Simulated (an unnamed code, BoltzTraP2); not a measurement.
**Strain and the band edges of Na3SeBr (invented, antiperovskite type)**

Aim: how do the band edges of Na3SeBr (invented, antiperovskite type) move and split under small strains? The cell was relaxed beforehand at this level; its volume lies 31.8 % under that of the starting entry.

Program: the unnamed code. Level of theory: DFT LDA, scalar-relativistic, plane waves, PAW. Results are calculated unless marked as measured.

## (1) Set-up

Symmetry: Pm-3m, No. 221, cubic system. The conventional cell has a = 5.284 Å, b = 5.284 Å, c = 5.284 Å, α = 90.00°, β = 90.00°, γ = 90.00°. Nearest to Br lie 12 Na at 3.74 Å. Nearest to Se lie 6 Na at 2.64 Å. Nearest to Na lie 2 Se at 2.64 Å and 8 Na at 3.74 Å and 4 Br at 3.74 Å. Farther neighbours and most contacts between anions are not listed.

## (2) Tight relaxation

The runs that follow take small differences, which need a base closer to rest than an ordinary relaxation gives.

File input.yaml:

```yaml
crystal:
  lattice:
    - [5.2839990203, 0.0, 0.0]
    - [0.0, 5.2839990203, 0.0]
    - [0.0, 0.0, 5.2839990203]
  atoms:
    - { symbol: Br, position: [0.0, 0.0, 0.0] }
    - { symbol: Se, position: [0.5, 0.5, 0.5] }
    - { symbol: Na, position: [0.5, 0.5, 0.0] }
    - { symbol: Na, position: [0.5, 0.0, 0.5] }
    - { symbol: Na, position: [0.0, 0.5, 0.5] }
kpoints:
  mp_grid: { grid: [6, 6, 6] }
hamiltonian:
  xc: lda
scf:
  occupations: { method: fixed }
output:
  forces: true
  stress: true
  eigenvalues: true
relax:
  adjacent_minimum: "off"
  f_tol: 0.001
  max_steps: 60
  cell: { stress_tol: 0.01 }
```

The run is started by

```
dft run input.yaml --threads 4 --pin off --max-ram 9216MiB --backend cpu --events-out ev --progress --plain --runs-dir out
```

Numbers of over 12 decimals in the logs are rounded to 6 here.

Output:

```text
Engine: dft, aarch64-unknown-linux-gnu
Pseudopotentials: kind: paw
Pseudopotential: Br, paw, valence charge 7, recommended cutoff 420 eV (normal), Br.paw
Pseudopotential: Se, paw, valence charge 16, recommended cutoff 420 eV (normal), Se.paw
Pseudopotential: Na, paw, valence charge 9, recommended cutoff 420 eV (normal), Na.paw
Functional definition: SPW92
  exchange = slater_x
[...]
cell:  # Å, volume = 147.3848 Å³
    - [5.282233, 0, 0]
    - [0, 5.282233, 0]
    - [0, 0, 5.282233]
  atoms:
    - { symbol: Br, position: [0, 0, 0] }
    - { symbol: Se, position: [0.500000, 0.500000, 0.500000] }
    - { symbol: Na, position: [0.500000, 0.500000, 0] }
    - { symbol: Na, position: [0.500000, 0, 0.500000] }
    - { symbol: Na, position: [0, 0.500000, 0.500000] }
[key lines of the parts left out:]
SCF converged after 6 iterations
Free energy (F): -12482.346042 eV
Fermi energy:    1.274448 eV
P = ⅓ Tr σ = 0.0002 GPa (0.002 kbar)
```

Wall time 5 s (4 threads of Arm Neoverse V2, shared host); peak memory 0.27 GiB.

Little changed from the start: no atom moved by 0.005 Å and no cell edge by 0.1 %.

This step gave:

```yaml
free_energy: -12482.3460 eV
pressure: 1.59e-4 GPa
energy_per_atom: -2496.4692 eV
volume_per_atom: 29.48 Å³
vbm_k: 0, 0, 0
cbm_k: 0, 0, 0
gap_on_the_ground_state_mesh: 2.236 eV
direct_gap_on_the_ground_state_mesh: 2.236 eV
```

## (3) Effective masses

The curvature is taken from levels at small steps around each extremum, in 13 directions and at two step lengths.

File input.yaml:

```yaml
crystal:
  lattice:
    - [5.2822328011, 0.0, 0.0]
    - [0.0, 5.2822328011, 0.0]
    - [0.0, 0.0, 5.2822328011]
  atoms:
    - { symbol: Br, position: [0.0, 0.0, 0.0] }
    - { symbol: Se, position: [0.5, 0.5, 0.5] }
    - { symbol: Na, position: [0.5, 0.5, 0.0] }
    - { symbol: Na, position: [0.5, 0.0, 0.5] }
    - { symbol: Na, position: [0.0, 0.5, 0.5] }
kpoints:
  mp_grid: { grid: [6, 6, 6] }
hamiltonian:
  xc: lda
scf:
  occupations: { method: gaussian, width: 0.01 }
  n_extra_bands: 11
output:
  eigenvalues: true
  eigenstates:
    kpoints:
      - [0.0, 0.0, 0.0]
      - [0.006725548, 0.0, 0.0]
      - [0.0, 0.006725548, 0.0]
      - [0.0, 0.0, 0.006725548]
      - [0.00475568, 0.00475568, 0.0]
      - [0.00475568, -0.00475568, 0.0]
      - [0.00475568, 0.0, 0.00475568]
      - [0.00475568, 0.0, -0.00475568]
      [... 151 more points cut here ...]
checkpoint:
  read: start.run
  write: ck
  compress: false
  write_wavefunctions: false
  write_every: 100000
```

Output:

```text
[...]
Crystal: 5 atoms, lattice volume = 147.385 Å³
Basis set: ecut = 420 eV, 2897 PW (Γ)
Bands: 36, of which v1, the nominal top of the filled ones, is band 25 counted from 1 (24 counted from 0)
Symmetry: 48 space group operations
[...]
k-points: 20 of 216
[...]
--- Band table (eV; the first three rows and the last of 20) ---
  k-point 0: bands = [... 21 lower, 0.0704, 1.2744, 1.2744, 1.2744, 3.5108, 6.1459, 6.1459, 9.0749, ... 7 higher]
  k-point 1: bands = [... 21 lower, 0.1138, 0.9669, 1.2238, 1.2238, 3.9773, 6.2940, 6.4189, 8.8044, ... 7 higher]
  k-point 2: bands = [... 21 lower, 0.2158, 0.4917, 1.1065, 1.1065, 4.9470, 6.6643, 6.7224, 8.5100, ... 7 higher]
  k-point 19: bands = [... 21 lower, -0.0491, 0.4443, 0.4443, 0.4443, 7.0593, 7.0593, 7.0593, 8.0006, ... 7 higher]
[key lines of the parts left out:]
SCF converged after 3 iterations
Free energy (F): -12482.346042 eV
Fermi energy:    2.392640 eV
```

Run time: 8.4 s. Hardware: 4 threads; peak memory 0.49 GiB.

Numbers from this step:

| Item | Value |
| --- | --- |
| gap | 2.236 eV |
| least direct gap at the extrema | 2.236 eV |

Principal masses from central differences at 0.008 and 0.03 1/Å; none where several bands meet, where no mass tensor could be fitted or where the gap at the point is too small for a parabola. Band extrema:

```
      band  point  k1    k2    k3  valleys in the zone  degeneracy  E - E_VBM (eV)  direct gap there (eV)  m1 (m_e)  m2 (m_e)  m3 (m_e)  DOS mass of one valley (m_e)  conductivity mass (m_e)  non-parabolicity (1/eV)
conduction      Γ   0     0     0                    1           1           2.236                  2.236     0.275     0.275     0.275                         0.275                    0.275                        -
   valence      Γ   0     0     0                    1           3               0                  2.236         -         -         -                             -                        -                        -
   valence      M   0  -0.5  -0.5                    3           1         -0.1842                  4.197     0.727      10.9      10.9                          4.42                     1.92                        -
```

The refined gap is 2.236 eV, within a few meV of the value on the ground-state mesh. The valence top is threefold here, which spin–orbit coupling would split.

## (4) Strained cell: uniform, +0.5 %

Uniform scaling of the cell gives the volume potentials and the stiffness against it.

The cell differs from the one that the last finished run ended in (a 5.282 → 5.309 Å, b 5.282 → 5.309 Å, c 5.282 → 5.309 Å).

File input.yaml:

```yaml
crystal:
  lattice:
    - [5.3086439651, 0.0, 0.0]
    - [0.0, 5.3086439651, 0.0]
    - [0.0, 0.0, 5.3086439651]
  atoms:
    - { symbol: Br, position: [0.0, 0.0, 0.0] }
    - { symbol: Se, position: [0.5, 0.5, 0.5] }
    - { symbol: Na, position: [0.5, 0.5, 0.0] }
    - { symbol: Na, position: [0.5, 0.0, 0.5] }
    - { symbol: Na, position: [0.0, 0.5, 0.5] }
kpoints:
  mp_grid: { grid: [4, 4, 4] }
hamiltonian:
  xc: lda
scf:
  occupations: { method: gaussian, width: 0.01 }
  n_extra_bands: 9
output:
  forces: true
  stress: true
  eigenvalues: true
  eigenstates: { kpoints: [[0.0, 0.0, 0.0], [0.0, 0.0, 0.0]] }
  write_potential: true
  volumetric_format: npy
```

Output:

```text
[...]
Crystal: 5 atoms, lattice volume = 149.607 Å³
Basis set: ecut = 420 eV, 2945 PW (Γ)
Bands: 34, of which v1, the nominal top of the filled ones, is band 25 counted from 1 (24 counted from 0)
Symmetry: 48 space group operations
[...]
k-points: 10 of 64
[...]
k-point 0: bands = [... 21 lower, -0.0005, 1.1758, 1.1758, 1.1758, 3.3938, 6.0373, 6.0373, 8.9633, ... 5 higher]
  k-point 1: bands = [... 21 lower, 0.0891, 0.6282, 1.0727, 1.0727, 4.3021, 6.3657, 6.5001, 8.5070, ... 5 higher]
  k-point 2: bands = [... 21 lower, 0.2041, 0.2041, 0.9435, 0.9435, 5.8331, 5.8705, 7.0875, 7.7471, ... 5 higher]
  k-point 9: bands = [... 21 lower, -0.1152, 0.3648, 0.3648, 0.3648, 6.9233, 6.9233, 6.9233, 7.8564, ... 5 higher]
[key lines of the parts left out:]
SCF converged after 7 iterations
Free energy (F): -12482.343367 eV
Fermi energy:    2.284796 eV
P = ⅓ Tr σ = -0.2900 GPa (-2.900 kbar)
```

The job ended after 1.1 s (4 threads; peak memory 0.23 GiB; 3.8 s of CPU time).

A gap read on the k-mesh alone can miss the band edges.

From the run's Fermi level; bands 1 to 25 are filled. Levels at the listed points:

```
k1  k2  k3  band 23 (eV)  band 24 (eV)  band 25 (eV)  band 26 (eV)  band 27 (eV)  band 28 (eV)
 0   0   0        -1.109        -1.109        -1.109         1.109         3.752         3.752
 0   0   0        -1.109        -1.109        -1.109         1.109         3.752         3.752
```

The pressure is -0.29 GPa.

## (5) Strained cell: uniform, -0.5 %

The same strain reversed: the difference of the two runs gives the linear term.

The cell differs from the one that the last finished run ended in (a 5.309 → 5.256 Å, b 5.309 → 5.256 Å, c 5.309 → 5.256 Å).

input.yaml: that of step 4 with these lines changed.

```diff
@@ -2,5 +2,5 @@
   lattice:
-    - [5.3086439651, 0.0, 0.0]
-    - [0.0, 5.3086439651, 0.0]
-    - [0.0, 0.0, 5.3086439651]
+    - [5.2558216371, 0.0, 0.0]
+    - [0.0, 5.2558216371, 0.0]
+    - [0.0, 0.0, 5.2558216371]
   atoms:
```

Output:

```text
[...]
Crystal: 5 atoms, lattice volume = 145.185 Å³
Basis set: ecut = 420 eV, 2897 PW (Γ)
Bands: 34, of which v1, the nominal top of the filled ones, is band 25 counted from 1 (24 counted from 0)
Symmetry: 48 space group operations
[...]
k-points: 10 of 64
[...]
k-point 0: bands = [... 21 lower, 0.1432, 1.3771, 1.3771, 1.3771, 3.6309, 6.2564, 6.2564, 9.1888, ... 5 higher]
  k-point 1: bands = [... 21 lower, 0.2361, 0.8061, 1.2679, 1.2679, 4.5660, 6.5883, 6.7549, 8.7560, ... 5 higher]
  k-point 2: bands = [... 21 lower, 0.3554, 0.3617, 1.1313, 1.1313, 6.1375, 6.1539, 7.2919, 8.0585, ... 5 higher]
  k-point 9: bands = [... 21 lower, 0.0185, 0.5274, 0.5274, 0.5274, 7.1986, 7.1986, 7.1986, 8.1476, ... 5 higher]
[key lines of the parts left out:]
SCF converged after 7 iterations
Free energy (F): -12482.343249 eV
Fermi energy:    2.504026 eV
P = ⅓ Tr σ = 0.3139 GPa (3.139 kbar)
```

The job ended after 1.1 s (4 threads; peak memory 0.33 GiB; 3.6 s of CPU time).

From the run's Fermi level; bands 1 to 25 are filled. Levels at the listed points:

```
k1  k2  k3  band 23 (eV)  band 24 (eV)  band 25 (eV)  band 26 (eV)  band 27 (eV)  band 28 (eV)
 0   0   0        -1.127        -1.127        -1.127         1.127         3.752         3.752
 0   0   0        -1.127        -1.127        -1.127         1.127         3.752         3.752
```

The pressure is 0.31 GPa.

The run ends at a pressure of 0.31 GPa.

## (6) Strained cell: along z, +0.5 %

A stretch along z lowers the symmetry: it can split degenerate edges and shift valleys on the z axis against those on x and y.

The cell differs from the one that the last finished run ended in (a 5.256 → 5.282 Å, b 5.256 → 5.282 Å, c 5.256 → 5.309 Å).

input.yaml: that of step 5 with these lines changed.

```diff
@@ -2,5 +2,5 @@
   lattice:
-    - [5.2558216371, 0.0, 0.0]
-    - [0.0, 5.2558216371, 0.0]
-    - [0.0, 0.0, 5.2558216371]
+    - [5.2822328011, 0.0, 0.0]
+    - [0.0, 5.2822328011, 0.0]
+    - [0.0, 0.0, 5.3086439651]
   atoms:
```

Output:

```text
[...]
Crystal: 5 atoms, lattice volume = 148.122 Å³
Basis set: ecut = 420 eV, 2929 PW (Γ)
Bands: 34, of which v1, the nominal top of the filled ones, is band 25 counted from 1 (24 counted from 0)
Symmetry: 16 space group operations
[...]
k-points: 18 of 64
[...]
k-point 0: bands = [... 21 lower, 0.0505, 1.2404, 1.2425, 1.2425, 3.4716, 6.0920, 6.1274, 9.0277, ... 5 higher]
  k-point 1: bands = [... 21 lower, 0.1402, 0.6889, 1.1377, 1.1377, 4.3861, 6.4546, 6.5644, 8.5959, ... 5 higher]
  k-point 2: bands = [... 21 lower, 0.2550, 0.2583, 1.0069, 1.0069, 5.9268, 5.9558, 7.1635, 7.8595, ... 5 higher]
  k-point 17: bands = [... 21 lower, -0.0680, 0.4151, 0.4151, 0.4241, 6.9919, 7.0248, 7.0248, 7.9411, ... 5 higher]
[key lines of the parts left out:]
SCF converged after 7 iterations
Free energy (F): -12482.344796 eV
Fermi energy:    2.357032 eV
P = ⅓ Tr σ = -0.0967 GPa (-0.967 kbar)
```

It took 1.8 s on 4 threads; peak memory 0.3 GiB; 6.2 s of CPU time.

From the run's Fermi level; bands 1 to 25 are filled. Levels at the listed points:

```
k1  k2  k3  band 23 (eV)  band 24 (eV)  band 25 (eV)  band 26 (eV)  band 27 (eV)  band 28 (eV)
 0   0   0        -1.117        -1.115        -1.115         1.115         3.735          3.77
 0   0   0        -1.117        -1.115        -1.115         1.115         3.735          3.77
```

At this level the gap is 2.23 eV on the k-mesh of the self-consistent run, which can miss the band edges.

## (7) Strained cell: along z, -0.5 %

The opposite sign, so that central differences cancel the even orders.

The cell differs from the one that the last finished run ended in (c 5.309 → 5.256 Å).

input.yaml: that of step 6 with these lines changed.

```diff
@@ -4,3 +4,3 @@
     - [0.0, 5.2822328011, 0.0]
-    - [0.0, 0.0, 5.3086439651]
+    - [0.0, 0.0, 5.2558216371]
   atoms:
```

Output:

```text
[...]
Crystal: 5 atoms, lattice volume = 146.648 Å³
Basis set: ecut = 420 eV, 2897 PW (Γ)
Bands: 34, of which v1, the nominal top of the filled ones, is band 25 counted from 1 (24 counted from 0)
Symmetry: 16 space group operations
[...]
k-points: 18 of 64
[...]
k-point 0: bands = [... 21 lower, 0.1026, 1.3080, 1.3080, 1.3106, 3.5506, 6.1648, 6.2007, 9.0925, ... 5 higher]
  k-point 1: bands = [... 21 lower, 0.1834, 0.7435, 1.2006, 1.2006, 4.4793, 6.4980, 6.6893, 8.6654, ... 5 higher]
  k-point 2: bands = [... 21 lower, 0.3028, 0.3029, 1.0656, 1.0656, 6.0495, 6.0573, 7.2144, 7.9437, ... 5 higher]
  k-point 17: bands = [... 21 lower, -0.0251, 0.4663, 0.4753, 0.4753, 7.0945, 7.0945, 7.1278, 8.0439, ... 5 higher]
[key lines of the parts left out:]
SCF converged after 7 iterations
Free energy (F): -12482.344768 eV
Fermi energy:    2.430592 eV
P = ⅓ Tr σ = 0.1044 GPa (1.044 kbar)
```

It took 1.7 s on 4 threads; peak memory 0.33 GiB.

From the run's Fermi level; bands 1 to 25 are filled. Levels at the listed points:

```
k1  k2  k3  band 23 (eV)  band 24 (eV)  band 25 (eV)  band 26 (eV)  band 27 (eV)  band 28 (eV)
 0   0   0        -1.123        -1.123         -1.12          1.12         3.734          3.77
 0   0   0        -1.123        -1.123         -1.12          1.12         3.734          3.77
```

The run ends at a pressure of 0.10 GPa.

## (8) Strained cell: shear along [111], +0.5 %

A shear along [111] gives the trigonal potential and C44.

The cell differs from the one that the last finished run ended in (c 5.256 → 5.282 Å, α 90.0 → 89.4°, β 90.0 → 89.4°, γ 90.0 → 89.4°).

input.yaml: that of step 7 with these lines changed.

```diff
@@ -2,5 +2,5 @@
   lattice:
-    - [5.2822328011, 0.0, 0.0]
-    - [0.0, 5.2822328011, 0.0]
-    - [0.0, 0.0, 5.2558216371]
+    - [5.2822328011, 0.026411164, 0.026411164]
+    - [0.026411164, 5.2822328011, 0.026411164]
+    - [0.026411164, 0.026411164, 5.2822328011]
   atoms:
```

Output:

```text
[...]
Crystal: 5 atoms, lattice volume = 147.374 Å³
Basis set: ecut = 420 eV, 2921 PW (Γ)
Bands: 34, of which v1, the nominal top of the filled ones, is band 25 counted from 1 (24 counted from 0)
Symmetry: 12 space group operations
[...]
k-points: 13 of 64
[...]
k-point 0: bands = [... 21 lower, 0.0866, 1.2456, 1.2912, 1.2912, 3.5111, 6.1470, 6.1470, 9.0688, ... 5 higher]
  k-point 1: bands = [... 21 lower, 0.1685, 0.7162, 1.1595, 1.1808, 4.4328, 6.4773, 6.6269, 8.6092, ... 5 higher]
  k-point 2: bands = [... 21 lower, 0.2810, 0.2828, 1.0314, 1.0427, 5.9912, 6.0028, 7.1901, 7.9011, ... 5 higher]
  k-point 12: bands = [... 21 lower, -0.0475, 0.4202, 0.4588, 0.4588, 6.9902, 7.0957, 7.0957, 7.9146, ... 5 higher]
[key lines of the parts left out:]
SCF converged after 7 iterations
Free energy (F): -12482.344756 eV
Fermi energy:    2.401187 eV
P = ⅓ Tr σ = 0.0019 GPa (0.019 kbar)
```

The job ended after 1.4 s (4 threads; peak memory 0.33 GiB).

From the run's Fermi level; bands 1 to 25 are filled. Levels at the listed points:

```
k1  k2  k3  band 23 (eV)  band 24 (eV)  band 25 (eV)  band 26 (eV)  band 27 (eV)  band 28 (eV)
 0   0   0        -1.155         -1.11         -1.11          1.11         3.746         3.746
 0   0   0        -1.155         -1.11         -1.11          1.11         3.746         3.746
```

The run ends at a pressure of 0.00 GPa.

(Part 1 of 2 ends here.)

[Launcher and loader lines and one remark on files are left out of these logs.]

[Logs are printed without paths, hosts, clocks, repeated set-up lines and the standing remarks that a program may print on its own settings, such as how far it seeks lower states.]

[Hosts, paths, dates, database ids (printed as entryN), source tags and the programs' standing remarks are cut or masked in the printed files.]
